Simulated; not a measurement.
# One crystal, many levels of theory: Zn5CdTe6 (zincblende [001] superlattice), part 2 of 2

Wanted: a ladder of band gaps for Zn5CdTe6 (zincblende [001] superlattice), from density functionals to G0W0.

Density functionals, hybrids and G0W0, plane waves, PAW. Known limits of the many-body steps: finite bands, screening cutoff and k mesh; no spin-orbit coupling in G0W0; d shells not analysed.

So far. Step 3 (PBEsol+SOC on the 6×6×2 mesh): Over mesh and listed points the gap is 0.795 eV, direct, at k = Γ. PBEsol+SOC against PBEsol: 0.795 − 1.069 = −0.274 eV, with the same mesh, set of files (read in its fully relativistic form for the spin-orbit run) and cutoff, and both edges at the same k points.

## 5. G0W0@PBEsol, 4×4×2 mesh, 1446 empty bands, screening to 150 eV, PAW set soft_1 files

G0W0 replaces the xc potential by a self-energy built once from the orbitals of the start. Levels are corrected in the window of bands that the input names, at points of the mesh.

This step: G0W0 on PBEsol, plane waves, PAW; PAW set soft_1.

Input file input.yaml:

```yaml
crystal:
  lattice:
    - [4.3341888923, 0.0, 0.0]
    - [0.0, 4.3351536061, 0.0]
    - [0.0, 0.0, 18.4523581631]
  atoms:
    - { symbol: Cd, position: [0.0, 0.0, 0.0486715629] }
    - { symbol: Te, position: [0.5, 0.0, 0.1433137041] }
    - { symbol: Zn, position: [0.5, 0.5, 0.2239572239] }
    - { symbol: Te, position: [0.0, 0.5, 0.3052203983] }
    - { symbol: Zn, position: [0.0, 0.0, 0.3864153076] }
    - { symbol: Te, position: [0.5, 0.0, 0.4676057987] }
    - { symbol: Zn, position: [0.5, 0.5, 0.5487605101] }
    - { symbol: Te, position: [0.0, 0.5, 0.6299276784] }
    - { symbol: Zn, position: [0.0, 0.0, 0.7110717688] }
    - { symbol: Te, position: [0.5, 0.0, 0.7922500557] }
    - { symbol: Zn, position: [0.5, 0.5, 0.8734602643] }
    - { symbol: Te, position: [0.0, 0.5, 0.9540919865] }
kpoints:
  mp_grid: { grid: [4, 4, 2] }
hamiltonian:
  xc: pbesol
  pseudopotentials: { kind: paw, paw: { folder: soft_1 }, xc_functional: pbe }
scf:
  occupations: { method: fixed }
gw:
  n_empty_bands: 1446
  ecut_chi: 150.0
  qp_bands: [v4, c4]
  qp_kpoints: band_edges
  screening: { model: contour_deformation }
```

On the command line:

```
> dft run input.yaml --threads 2 --pin off --max-ram 73728MiB --backend cuda --events-out ev --progress --plain --runs-dir out --devices 1 --max-vram 13GiB
```

Numbers of over 12 decimals in the logs are rounded to 6 here.

The program printed:

```text
GPUs: using 1 of 1 available (devices: 1).
[...]
GPU FFT provider: cuFFT
GPU libraries: cuBLAS 13.8.2, cuFFT 12.4.0, cuSOLVER 12.3.4
Crystal: 12 atoms, lattice volume = 346.708 Å³
Basis set: ecut = 420 eV, 6765 PW (Γ)
Bands: 106, of which v1, the nominal top of the filled ones, is band 88 counted from 1 (87 counted from 0)
Symmetry: 4 space group operations
[...]
k-points: 18 of 32
[...]
0    92      9.4922    -7.3535    -3.7344   -11.2300  0.7825     9.6346     9.6342  root
[...]
17    89      9.6454    -8.7746    -3.7792   -12.7447  0.7780     9.8371     9.8364  root
    17    90      9.7899    -8.5706    -3.7639   -12.5449  0.7770    10.0013    10.0003  root
    17    91      9.8004    -6.6938    -3.6531   -10.4159  0.7870     9.8695     9.8694  root
    17    92      9.8016    -6.6928    -3.6532   -10.4150  0.7870     9.8707     9.8706  root
[key lines of the parts left out:]
SCF converged after 11 iterations
Free energy (F): -66002.827290 eV
Fermi energy:    7.169331 eV
```

Run time: 7.5 min. Hardware: 1 × NVIDIA H100 80GB HBM3 (shared by 6 runs) with 2 threads of AMD EPYC 7R13 (Zen 3), shared host; peak memory 10 GiB; 13 min of CPU time.

This step gave:

```yaml
bands_summed: 1534
rpa_eps_infinity_on_this_mesh_eigenvalues: 10.43, 12.72, 12.72
plane_waves_in_the_screening_matrix: 1457
g0w0_gap_over_the_corrected_points: 2.024 eV
k_of_the_valence_top: 0, 0, 0
k_of_the_conduction_bottom: 0, 0, 0
starting_gap_on_the_mesh: 1.064 eV
z_at_the_valence_top: 0.7657
z_at_the_conduction_bottom: 0.7867
least_direct_g0w0_gap_over_the_corrected_points: 2.024 eV
```

Over 12 of 18 irreducible mesh points the G0W0 gap is 2.024 eV, direct, at k = Γ. The PBEsol gap of this run on the mesh is 1.064 eV. The two states that bound the G0W0 gap lie that far apart at the start, so the correction of the gap is 2.024 − 1.064 = +0.960 eV.

## 6. The ladder

Each gap is the least one over the points named; times are wall times on shared hosts, not benchmarks. A G0W0 time includes the run's own self-consistent start. Runs with listed points see these and the mesh alone, so an edge that moves elsewhere is missed. Rows marked * are further runs, not shown as steps, whose inputs differ from the G0W0 step on the same start in the columns given; solver thresholds can differ too.

```
       level   mesh       files, cutoff  bands summed, screening                            points  gap (eV)  valence top  conduction bottom  least direct gap (eV)     time
      PBEsol  6×6×2  soft_1 PAW, 420 eV                        -                     mesh and path     1.069            Γ                  Γ                  1.069     26 s
  PBEsol+SOC  6×6×2  soft_1 PAW, 420 eV                        -            mesh and listed points     0.795            Γ                  Γ                  0.795     27 s
       HSE06  4×4×2  soft_1 PAW, 420 eV                        -            mesh and listed points     2.166            Γ                  Γ                  2.166  2.6 min
G0W0@PBEsol*  4×4×2  soft_1 PAW, 420 eV               453, 60 eV  12 of 18 irreducible mesh points     2.096            Γ                  Γ                  2.096  2.1 min
 G0W0@PBEsol  4×4×2  soft_1 PAW, 420 eV             1534, 150 eV  12 of 18 irreducible mesh points     2.024            Γ                  Γ                  2.024  7.5 min
```

## 7. Results

```yaml
pbesol_over_mesh_and_path: 1.069 eV
pbesol_soc_over_mesh_and_listed_points: 0.795 eV
hse06_over_mesh_and_listed_points: 2.166 eV
g0w0_pbesol_1534_bands_4x4x2_over_12_of_18_irreducible_mesh_points: 2.024 eV
known_limits: finite bands, screening cutoff and k mesh; no spin-orbit coupling in G0W0; d shells not analysed
```

In words: The rows run from 0.795 eV (PBEsol+SOC) to 2.166 eV (HSE06). They differ in mesh, bands and screening cutoff of G0W0 and the points over which the gap was sought as well as in level, so only pairs that share these are like for like. PBEsol+SOC against PBEsol: 0.795 − 1.069 = −0.274 eV, with the same mesh, set of files (read in its fully relativistic form for the spin-orbit run) and cutoff, and both edges at the same k points. The spin-orbit run sees mesh and listed points alone, so its gap is an upper bound: the coupling can move an edge off these points, the more so as this crystal has no centre of inversion, and the change over the zone, its sign included where it is small, is not known. G0W0@PBEsol (1534 bands, 4×4×2) moves the gap of its own start on the mesh by 2.024 − 1.064 = +0.960 eV, between the same two levels. Both edges that PBEsol shows over mesh and path lie at k points where levels were corrected. Levels at other points were not corrected, so a lower G0W0 gap elsewhere in the zone is not ruled out. What spin-orbit coupling does to the G0W0 levels was not computed, so no sum with the G0W0 gap is formed. For G0W0@PBEsol: from 453 bands and 60 eV to 1534 bands and 150 eV the gap moves by 2.024 − 2.096 = −0.072 eV; bands and screening cutoff rise together, so their parts are not told apart. Two runs can't test a law of convergence, so the limit is not known. The G0W0 runs are scalar-relativistic. One-shot GW is known to converge slowly in bands for compounds with shallow d shells. The cell holds Cd and Zn; the filling of the d shell and its place against the gap were not analysed here. No pair of G0W0 runs that differ in the mesh alone is shown (4×4×2 is a supercell whose nearest images lie 17 Å apart), so the error from the mesh is not known here. G0W0 is shown with one set of atomic data (soft_1 PAW), so the error from the files is not known here.

[Paths, hosts, dates, memory and timing lines, banners, echoed tables and standing remarks are left out of the program output.]

[Logs are printed without paths, hosts, clocks, repeated set-up lines and the standing remarks that a program may print on its own settings, such as how far it seeks lower states.]

[Runs of the session that timed out or met a known fault of the program may be left out.]

[Cells called generated may have been cut or substituted from an entry of the Crystallography Open Database or the Materials Project.]

[Hosts, paths, dates, database ids (printed as entryN), source tags and the programs' standing remarks are cut or masked in the printed files.]

[Where an RPA ε∞ is given, it is that of the G0W0 mesh and is not shown converged in it. Names of k-points follow the symmetry that the program found, which can be lower than the space group named. Band edges on a path are those of the sampled points; other points can move an edge, and change direct to indirect where valleys lie close.]

[Hybrid gaps are those of their k-mesh and are not shown converged in it.]
